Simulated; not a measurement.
## F-AlN-H chair under Ti2CO2 MXene, AC: dipole of the cell against applied field, fitted and tested on a withheld row

System: F-AlN-H chair under Ti2CO2 MXene, AC, 1 H, 1 N, 1 Al, 1 F, 2 O, 2 Ti and 1 C in the cell. Cell as run: a = 3.050, b = 3.050, c = 28.191 Å, angles 90.0, 90.0, 120.0°, 9 atoms. From the study “Stack of F-AlN-H chair under Ti2CO2 MXene, shifted by two thirds of the diagonal in a perpendicular field”.

Method: plane-wave DFT, PBE-D3(BJ), built-in PAW; response to a field along the normal, atoms held. The program's warnings: vacuum below Fermi, vacuum density over bound and xc potential rough in thin density. There is no gap over 0.03 eV, with or without the field. The first relaxation ran with spin and lost its moment, and the later runs have none; other magnetic states were not tried.

Computed values, one withheld:

| applied field (V/Å) | dipole of the cell (e·Å) |
| --- | --- |
| -0.2 | -0.3094 |
| -0.1 | ? |
| 0 | -0.1887 |
| 0.1 | -0.1259 |
| 0.2 | -0.0606 |
| 0.35 | 0.0409 |

**Question.** Choose a law, fit it, and give the withheld dipole of the cell (applied field = -0.1 V/Å).

**Law.** In a weak field the induced dipole is proportional to the field, so the points should lie on a straight line whose intercept is the permanent dipole. In symbols, p = c0 + c1 F, with dipole of the cell in e·Å.

**Fit.** Least squares on 5 rows: the means are 0.09 for F and -0.12874 for the value; the sums about the means are Sxx = 0.172 and Sxy = 0.109418. So c1 = Sxy/Sxx = 0.636151 and c0 = -0.12874 − c1 × 0.09 = -0.185994.

| applied field (V/Å) | computed | fit | computed − fit |
| --- | --- | --- | --- |
| -0.2 | -0.3094 | -0.31322 | 0.00382 |
| 0 | -0.1887 | -0.18599 | -0.00271 |
| 0.1 | -0.1259 | -0.12238 | -0.00352 |
| 0.2 | -0.0606 | -0.05876 | -0.00184 |
| 0.35 | 0.0409 | 0.03666 | 0.00424 |

The slope, 0.636 e Å²/V, is the response of the cell; times 14.40 eV Å it is a polarisability volume α of 9.16 Å³. Over the cell's area of 8.055 Å², 4πα/A = 14.3 Å, which in a slab model is d (1 − 1/ε).

**Prediction.** At applied field = -0.1 V/Å the law predicts -0.24961 e·Å. The computed value is -0.2496 e·Å, within one unit of its last digit of the prediction. The row lies between fitted rows, so this is an interpolation. The miss is of the size of the rounding of the printed values.

Measured cost of this study's runs, whether or not they are used above (PBE-D3(BJ), Ti2AlHCNO2F, 9 atoms, k-mesh 18×18×1, cutoff 420 eV), all on 4 threads of Arm Neoverse V2, shared host:

| run | runs | wall time |
| --- | --- | --- |
| SCF, bands and DOS | 2 | 38 to 42 s each |
| SCF and bands | 4 | 20 to 21 s each |

[Hosts, paths, dates, database ids (printed as entryN), source tags and the programs' standing remarks are cut or masked in the printed files.]

[Maps of the electrostatic potential energy from the program leave out the sawtooth potential of an applied field or a dipole correction, so their vacuum need not be flat; planar profiles and work functions include it.]
